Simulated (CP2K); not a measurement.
# Inner-shell spectrum of 1,3-dithiolane

Where do the core excitations of 1,3-dithiolane lie (S L₂,₃ edge), and which settings decide that?

Main program and level: CP2K 2026.2; linear-response TDDFT with core-valence separation, all-electron GAPW.

## 1. The starting structure

Bond lengths: C1–C2 1.515 Å, C2–S3 1.811 Å, S3–C4 1.811 Å, C1–S5 1.811 Å, C4–S5 1.810 Å, C1–H6 1.096 Å, C1–H7 1.094 Å, C2–H8 1.094 Å, C2–H9 1.096 Å, C4–H10 1.093 Å, C4–H11 1.093 Å. Angles: C1–C2–S3 107.5°, C1–C2–H8 111.0°, C1–C2–H9 111.5°, S3–C2–H8 109.8°, S3–C2–H9 109.2°, H8–C2–H9 107.8°, C2–C1–S5 107.5°, C2–C1–H6 111.5°, C2–C1–H7 111.0°, S5–C1–H6 109.2°, S5–C1–H7 109.8°, H6–C1–H7 107.8°, C2–S3–C4 96.7°, S3–C4–S5 110.7°.

## 2. Relaxing the start structure

The start structure is a rough guess, built from the bonding pattern.

The input, run.inp:

```
&GLOBAL
  PROJECT mol
  RUN_TYPE GEO_OPT
  PRINT_LEVEL LOW
  PREFERRED_DIAG_LIBRARY SCALAPACK
&END GLOBAL
&MOTION
  &GEO_OPT
    OPTIMIZER BFGS
    MAX_ITER 60
    MAX_FORCE 6.0E-4
    MAX_DR 6.0E-3
    RMS_DR 3.0E-3
  &END GEO_OPT
&END MOTION
&FORCE_EVAL
  &DFT
    BASIS_SET_FILE_NAME BASIS_MOLOPT_UZH
    POTENTIAL_FILE_NAME POTENTIAL_UZH
    CHARGE 0
    &MGRID
      CUTOFF 320
      REL_CUTOFF 40
    &END MGRID
    &SCF
      EPS_SCF 1.0E-6
      MAX_SCF 60
    &END SCF
    &XC
      &XC_FUNCTIONAL PBE
      &END XC_FUNCTIONAL
    &END XC
  &END DFT
  &SUBSYS
    &CELL
      ABC 12 12 12
      PERIODIC XYZ
    &END CELL
    &TOPOLOGY
      &CENTER_COORDINATES
      &END CENTER_COORDINATES
    &END TOPOLOGY
    &COORD
      C    -0.662700    0.991700   -0.198400
      C    -1.129400   -0.411900    0.129000
      S     0.217700   -1.243600    1.008400
      C     1.574700   -0.509400    0.060900
      S     0.973900    0.858100   -0.962200
      H    -0.590300    1.611400    0.702200
      H    -1.354900    1.484100   -0.887800
      H    -2.025100   -0.390700    0.757000
      H    -1.370400   -0.977100   -0.778100
      H     2.340000   -0.142400    0.750100
      H     2.026600   -1.270200   -0.581100
    &END COORD
    &KIND C
      BASIS_SET TZV2P-MOLOPT-PBE-GTH-q4
      POTENTIAL GTH-PBE-q4
    &END KIND
    &KIND S
      BASIS_SET TZV2P-MOLOPT-PBE-GTH-q6
      POTENTIAL GTH-PBE-q6
    &END KIND
    &KIND H
      BASIS_SET TZV2P-MOLOPT-PBE-GTH-q1
      POTENTIAL GTH-PBE-q1
    &END KIND
  &END SUBSYS
&END FORCE_EVAL
```

Launch:

```bash
$ OMP_NUM_THREADS=2 cp2k.psmp -i run.inp -o run.out
```

Numbers of over 12 decimals in the logs are rounded to 6 here.

Log:

```text
 [... set-up and first SCF ...]
    14 DIIS/Diag.  0.49E-06    2.7     0.00000057       -41.0369252023 -2.81E-12
  *** SCF run converged in    14 steps ***
  Electronic density on regular grids:        -30.0000000000        0.0000000000
  Core density on regular grids:               29.9999999973       -0.0000000027
  Total charge density on r-space grids:       -0.0000000027
  Total charge density g-space grids:          -0.0000000027
  Overlap energy of the core charge distribution:               1.73665e-06
[...]
Total charge density on r-space grids:       -0.0000000027
  Total charge density g-space grids:          -0.0000000027
  Overlap energy of the core charge distribution:               1.56149e-06
  Self energy of the core charge distribution:                -96.778839
  Core Hamiltonian energy:                                     26.226567
  Hartree energy:                                              41.385535
  Exchange-correlation energy:                                -11.871516
  Total energy:                                               -41.038251
 ENERGY| Total FORCE_EVAL ( QS ) energy [hartree]            -41.038251
```

The job ended after 2.6 min (2 threads of Intel Xeon Platinum 8375C at 2.90GHz (Ice Lake), shared host; peak memory 0.98 GiB).

The optimisation converged. Bond lengths (Å): C1–C2 1.523, C1–S5 1.820, C2–S3 1.820, S3–C4 1.831, C4–S5 1.831, C–H 1.097 to 1.100.

## 3. S L₂,₃ edge, PBEh(45%), aug-cc-pVDZ

One atom of each bonding pattern is excited: S3 (bonded to 2 C), counted 2 times.

The input, run.inp:

```
&GLOBAL
  PROJECT mol
  RUN_TYPE ENERGY
  PRINT_LEVEL LOW
  PREFERRED_DIAG_LIBRARY SCALAPACK
&END GLOBAL
&FORCE_EVAL
  &DFT
    BASIS_SET_FILE_NAME EMSL_BASIS_SETS
    POTENTIAL_FILE_NAME POTENTIAL
    AUTO_BASIS RI_XAS MEDIUM
    CHARGE 0
    &MGRID
      CUTOFF 300
      REL_CUTOFF 50
      NGRIDS 5
    &END MGRID
    &QS
      METHOD GAPW
    &END QS
    &POISSON
      PERIODIC NONE
      PSOLVER WAVELET
    &END POISSON
    &SCF
      SCF_GUESS ATOMIC
      EPS_SCF 1.0E-07
      MAX_SCF 60
    &END SCF
    &RELATIVISTIC
      METHOD ZORA
      ZORA_TYPE MP
      TRANSFORMATION ATOM
    &END RELATIVISTIC
    &XC
      &XC_FUNCTIONAL
        &HYB_GGA_XC_PBEH
          _BETA 0.45
        &END HYB_GGA_XC_PBEH
      &END XC_FUNCTIONAL
      &HF
        FRACTION 0.45
        &MEMORY
          MAX_MEMORY 3600
        &END MEMORY
      &END HF
    &END XC
    &XAS_TDP
      &DONOR_STATES
        DEFINE_EXCITED BY_INDEX
        ATOM_LIST 3
        STATE_TYPES 2p
        N_SEARCH 13
        LOCALIZE
      &END DONOR_STATES
      TAMM_DANCOFF T
      N_EXCITED 16
      EXCITATIONS RCS_SINGLET
      EXCITATIONS RCS_TRIPLET
      SOC
      GRID S 150 200
      &KERNEL
        RI_REGION 3
        &XC_FUNCTIONAL
          &HYB_GGA_XC_PBEH
            _BETA 0.45
          &END HYB_GGA_XC_PBEH
        &END XC_FUNCTIONAL
        &EXACT_EXCHANGE
          FRACTION 0.45
        &END EXACT_EXCHANGE
      &END KERNEL
    &END XAS_TDP
    &LOCALIZE
    &END LOCALIZE
  &END DFT
  &SUBSYS
    &CELL
      ABC 13 13 13
      PERIODIC NONE
    &END CELL
    &TOPOLOGY
      &CENTER_COORDINATES
      &END CENTER_COORDINATES
    &END TOPOLOGY
    &COORD
      C    -0.666462    0.998379   -0.194725
      C    -1.135249   -0.414841    0.125245
      S     0.210155   -1.236168    1.034749
      C     1.581400   -0.511579    0.061221
      S     0.964868    0.855580   -0.989306
      H    -0.605559    1.610306    0.714676
      H    -1.325923    1.496550   -0.920098
      H    -2.010831   -0.417503    0.790596
      H    -1.380312   -0.967010   -0.791595
      H     2.336376   -0.153924    0.772224
      H     2.031537   -1.259789   -0.602986
    &END COORD
    &KIND C
      BASIS_SET aug-cc-pVDZ
      POTENTIAL ALL
    &END KIND
    &KIND S
      BASIS_SET aug-cc-pVDZ
      POTENTIAL ALL
    &END KIND
    &KIND H
      BASIS_SET aug-cc-pVDZ
      POTENTIAL ALL
    &END KIND
  &END SUBSYS
&END FORCE_EVAL
```

Log:

```text
[banner, memory and clock lines left out]
 [... set-up lines ...]
 [... banner ...]
 TOTAL NUMBERS AND MAXIMUM NUMBERS
  Total number of            - Atomic kinds:                                   3
                             - Atoms:                                         11
                             - Shell sets:                                    70
                             - Shells:                                        79
                             - Primitive Cartesian functions:                141
                             - Cartesian basis functions:                    187
                             - Spherical basis functions:                    177
  Maximum angular momentum of the orbital basis functions:                     2
 SCF PARAMETERS         Density guess:                                    ATOMIC
                        max_scf:                                              60
                        max_scf_history:                                       0
                        max_diis:                                              4
                        eps_scf:                                        1.00E-07
                        eps_scf_history:                                0.00E+00
                        eps_diis:                                       1.00E-01
                        eps_eigval:                                     1.00E-05
                        level_shift [a.u.]:                             0.000000
                        Mixing method:                           DIRECT_P_MIXING
                        No outer SCF
 Extrapolation method: initial_guess
 Number of electrons:                                                         56
 Number of occupied orbitals:                                                 28
 Number of molecular orbitals:                                                28
 Number of orbital functions:                                                177
 Number of independent orbital functions:                                    177
 SCF WAVEFUNCTION OPTIMIZATION
  Step     Update method      Time    Convergence         Total energy    Change
     1 P_Mix/Diag. 0.40E+00   18.1     0.64485499      -918.3686831621 -9.18E+02
     2 P_Mix/Diag. 0.40E+00    3.6     0.40407279      -917.6936809057  6.75E-01
     3 P_Mix/Diag. 0.40E+00    3.5     0.26431164      -917.3975875485  2.96E-01
     4 P_Mix/Diag. 0.40E+00    3.5     0.17001091      -917.2605356248  1.37E-01
     5 P_Mix/Diag. 0.40E+00    3.6     0.10746281      -917.1933418855  6.72E-02
     6 P_Mix/Diag. 0.40E+00    3.5     0.06691974      -917.1586050619  3.47E-02
     7 DIIS/Diag.  0.24E-02    3.5     0.04117256      -917.1398414186  1.88E-02
     8 DIIS/Diag.  0.13E-03    3.5     0.00181715      -917.1148308988  2.50E-02
     9 DIIS/Diag.  0.36E-03    3.8     0.00263368      -917.1148291016  1.80E-06
    10 DIIS/Diag.  0.41E-04    3.5     0.00015969      -917.1148311688 -2.07E-06
    11 DIIS/Diag.  0.11E-04    3.4     0.00000783      -917.1148311790 -1.02E-08
    12 DIIS/Diag.  0.25E-05    3.7     0.00000159      -917.1148311795 -5.01E-10
    13 DIIS/Diag.  0.12E-05    3.6     0.00000079      -917.1148311795 -1.27E-11
    14 DIIS/Diag.  0.17E-06    3.6     0.00000016      -917.1148311795 -4.77E-12
    15 DIIS/Diag.  0.10E-06    3.5     0.00000005      -917.1148311795  9.09E-13
  *** SCF run converged in    15 steps ***
  Electronic density on regular grids:        -36.5229029561       19.4770970439
  Core density on regular grids:               56.0000000000       -0.0000000000
  Hard and soft densities (Lebedev):         -168.3672311993     -148.8901342290
  Total Rho_soft + Rho1_hard - Rho1_soft      -55.9999999265
  Total charge density (r-space):               0.0000000735
  Total Rho_soft + Rho0_soft (g-space):         0.0000003637
  Overlap energy of the core charge distribution:               4.35552e-06
  Self energy of the core charge distribution:               -439.688068
  Core Hamiltonian energy:                                   -478.922039
  Hartree energy:                                             130.308491
  Exchange-correlation energy:                                -10.479909
  Hartree-Fock Exchange energy:                               -30.485522
  GAPW| Exc from hard and soft atomic rho1:                   -28.611809
  GAPW| local Eh = 1 center integrals:                        -59.235980
  Total energy:                                              -917.114831
  !===========================================================================!
  !                              XAS TDP                                      !
  !    Starting TDDFPT driven X-rays absorption spectroscopy calculations     !
  !===========================================================================!
  # Create and initialize the XAS_TDP environment
 LOCALIZE| The spread relative to a set of orbitals is computed
 LOCALIZE| Orbitals to be localized: Those with index between          1 and       13
 LOCALIZE| Spread defined by the Berry phase operator
 LOCALIZE| Optimal unitary transformation generated by Jacobi algorithm
  XAS_TDP| Reference calculation: Restricted Closed-Shell Kohn-Sham
  XAS_TDP| Tamm-Dancoff Approximation (TDA): On
  XAS_TDP| Transition Dipole Representation: VELOCITY
  XAS_TDP| EPS_PGF_XAS: 1.0E-05 (= EPS_PGF_ORB)
  XAS_TDP| EPS_FILTER: 1.0E-10
  XAS_TDP| Radial Grid(s) Info: Kind,  na,  nr
                                   S, 150, 200
  XAS_TDP| RI Region's Radius:  3.00 Ang
  XAS_TDP| XC Kernel Functional(s) used for the kernel:
 [... set-up lines ...]
  XAS_TDP| Exact Exchange Kernel: Yes
  EXACT_EXCHANGE| Scale: 0.450
  EXACT_EXCHANGE| Potential : Coulomb
  EXACT_EXCHANGE| EPS_SCREENING: 1.0E-08
  XAS_TDP| Overlap matrix occupation:  1.00
  # Localizing core orbitals for better identification
    Spread Functional     sum_in -w_i ln(|z_in|^2)    sum_in w_i(1-|z_in|^2)
                          sum_in w_i(1-|z_in|^2)/n
    Initial Spread (Berry) :                33.2162201161       30.4943188619
                                             2.3457168355
    Localization by iterative Jacobi rotation
    Localization  for spin   1 converged in   9818 iterations
    Spread Functional     sum_in -w_i ln(|z_in|^2)    sum_in w_i(1-|z_in|^2)
                          sum_in w_i(1-|z_in|^2)/n
    Total Spread (Berry) :                   1.9092235562        1.9054440309
                                             0.1465726178
  # Diagonalize localized MOs wrt the KS matrix in the subspace of each excited
    atom for better donor state identification.
  # Assign the relevant subset of the   13  lowest energy MOs to excited atoms
                    Associated    Associated        Distance to   MO spread (Ang^2)
  Spin  MO index    atom index     atom kind    MO center (Ang)   -w_i ln(|z_ij|^2)
     1         2             3             S          2.620E-06           3.554E-03
     1         6             3             S          2.318E-03           7.628E-02
     1         9             3             S          2.170E-04           6.826E-02
     1        11             3             S          2.086E-03           6.817E-02
     1        13             3             S          9.767E-05           6.803E-02
  # Integrating the xc kernel on the atomic grids ...
      Excited atom, natoms in RI_REGION:
                 3                    9
  # Computing the RI 3-center Coulomb integrals ...
  # Computing the RI 3-center Exchange integrals for batch    1(/   1) of 1 atoms of kind: S
  # Start of calculations for donor state of type 2p for atom   3 of kind S
    The following localized MO(s) have been associated with the donor state(s)
    based on the overlap with the components of a minimal STO basis:
                                             Spin   MO index     overlap(sum)
                                                1          9          1.47284
                                                1         11          1.43357
                                                1         13          1.09471
    The next best overlap for spin 1 is 0.00255 for MO with index    2
    Mulliken population analysis retricted to the associated MO(s) yields:
                                                  Spin  MO index     charge
                                                     1         9      1.000
                                                     1        11      1.000
                                                     1        13      1.000
    Calculations done:
    First singlet XAS excitation energy (eV):                163.602140
    First triplet XAS excitation energy (eV):                163.443836
    First SOC XAS excitation energy (eV):                    163.071032
  !===========================================================================!
  !     End of TDDFPT driven X-rays absorption spectroscopy calculations      !
  !===========================================================================!
 ENERGY| Total FORCE_EVAL ( QS ) energy [hartree]           -917.114831
```

Wall time 82 s (2 threads); peak memory 1.8 GiB; 2.3 min of CPU time.

177 basis functions. The leading line of an atom is its first one with 35 % of the strongest within 2.5 eV of its lowest line over the strength cut. The first lines with a strength over 0.0003, states within 0.01 eV together:

| atom | energy (eV) | states | strength, one atom |
| --- | --- | --- | --- |
| S3 (bonded to 2 C), 2 alike | 163.25 | 1 | 0.0014 |
|  | 163.53 | 1 | 0.0012 |
|  | 164.33 | 1 | 0.0011 |
|  | 164.59 | 1 | 0.0028 |
|  | 164.75 | 1 | 0.0005 |
|  | 164.77 | 1 | 0.0020 |
|  | 164.91 | 1 | 0.0061 |

Broadened with Gaussians of full width 0.5 eV, alike atoms added (oscillator strength per eV; rows of zeros left out):

| E (eV) | sum |
| --- | --- |
| 163.00 | 0.003 |
| 163.25 | 0.007 |
| 163.50 | 0.007 |
| 163.75 | 0.003 |
| 164.00 | 0.002 |
| 164.25 | 0.008 |
| 164.50 | 0.021 |
| 164.75 | 0.038 |
| 165.00 | 0.033 |
| 165.25 | 0.012 |
| 165.50 | 0.008 |
| 165.75 | 0.019 |
| 166.00 | 0.030 |
| 166.25 | 0.020 |
| 166.50 | 0.009 |
| 166.75 | 0.009 |
| 167.00 | 0.010 |
| 167.25 | 0.008 |
| 167.50 | 0.006 |
| 167.75 | 0.006 |
| 168.00 | 0.008 |
| 168.25 | 0.013 |
| 168.50 | 0.014 |
| 168.75 | 0.008 |
| 169.00 | 0.005 |
| 169.25 | 0.006 |
| 169.50 | 0.007 |
| 169.75 | 0.005 |

## 4. GW2X correction, S L₂,₃ edge

Changed: GW2X switched on. The orbitals of the earlier run with this functional and basis are copied in, so most of the SCF is skipped.

run.inp, as its differences from that of step 3:

```diff
@@ -25,3 +25,3 @@
     &SCF
-      SCF_GUESS ATOMIC
+      SCF_GUESS RESTART
       EPS_SCF 1.0E-07
@@ -72,2 +72,4 @@
       &END KERNEL
+      &GW2X
+      &END GW2X
     &END XAS_TDP
```

Log:

```text
 [... SCF ...]
 Total energy:                                              -917.114831
 [...]
  # Start of calculations for donor state of type 2p for atom   3 of kind S
    The following localized MO(s) have been associated with the donor state(s)
    based on the overlap with the components of a minimal STO basis:
                                             Spin   MO index     overlap(sum)
                                                1          9          1.47284
                                                1         11          1.43357
                                                1         13          1.09471
    The next best overlap for spin 1 is 0.00255 for MO with index    2
    Mulliken population analysis retricted to the associated MO(s) yields:
                                                  Spin  MO index     charge
                                                     1         9      1.000
                                                     1        11      1.000
                                                     1        13      1.000
    - GW2X correction for donor MO with spin  1 and MO index    9:
                             iteration                convergence (eV)
                                     1                        9.145938
                                     2                        0.948400
                                     3                        0.004921
      Final GW2X shift for this donor MO (eV):   3.103063
    - GW2X correction for donor MO with spin  1 and MO index   11:
                             iteration                convergence (eV)
                                     1                        9.167184
[...]
Final GW2X shift for this donor MO (eV):   3.136628
    - GW2X correction for donor MO with spin  1 and MO index   13:
                             iteration                convergence (eV)
[...]
2                        0.969657
                                     3                        0.005155
      Final GW2X shift for this donor MO (eV):   3.186969
    Calculations done:
    First singlet XAS excitation energy (eV):                166.789097
    First triplet XAS excitation energy (eV):                166.547240
    First SOC XAS excitation energy (eV):                    166.204514
    Ionization potentials for XPS (GW2X + SOC):              171.593770
                                                             170.536192
                                                             170.439895
  !===========================================================================!
  !     End of TDDFPT driven X-rays absorption spectroscopy calculations      !
  !===========================================================================!
 ENERGY| Total FORCE_EVAL ( QS ) energy [hartree]           -915.283196
```

It took 35 s on 2 threads; peak memory 1.8 GiB; 56 s of CPU time.

The closing ENERGY line (-915.283 Ha) differs from the SCF total energy (-917.115 Ha); it is printed after the GW2X step and isn't used here.

The lowest line over the strength cut lies at 166.40 eV, against 163.25 eV (PBEh(45%), aug-cc-pVDZ).

Core ionisation energies at this level: S3 170.44/170.54/171.59 eV; the 2p½ level lies 1.11 eV above the 2p3/2 pair.

(Continued in part 2 of 2.)

[Banner, clock and machine lines of the logs are left out without a mark of their own.]

[Logs are printed without paths, hosts, clocks, repeated set-up lines and the standing remarks that a program may print on its own settings, such as how far it seeks lower states.]

[Hosts, paths, dates, database ids (printed as entryN), source tags and the programs' standing remarks are cut or masked in the printed files.]
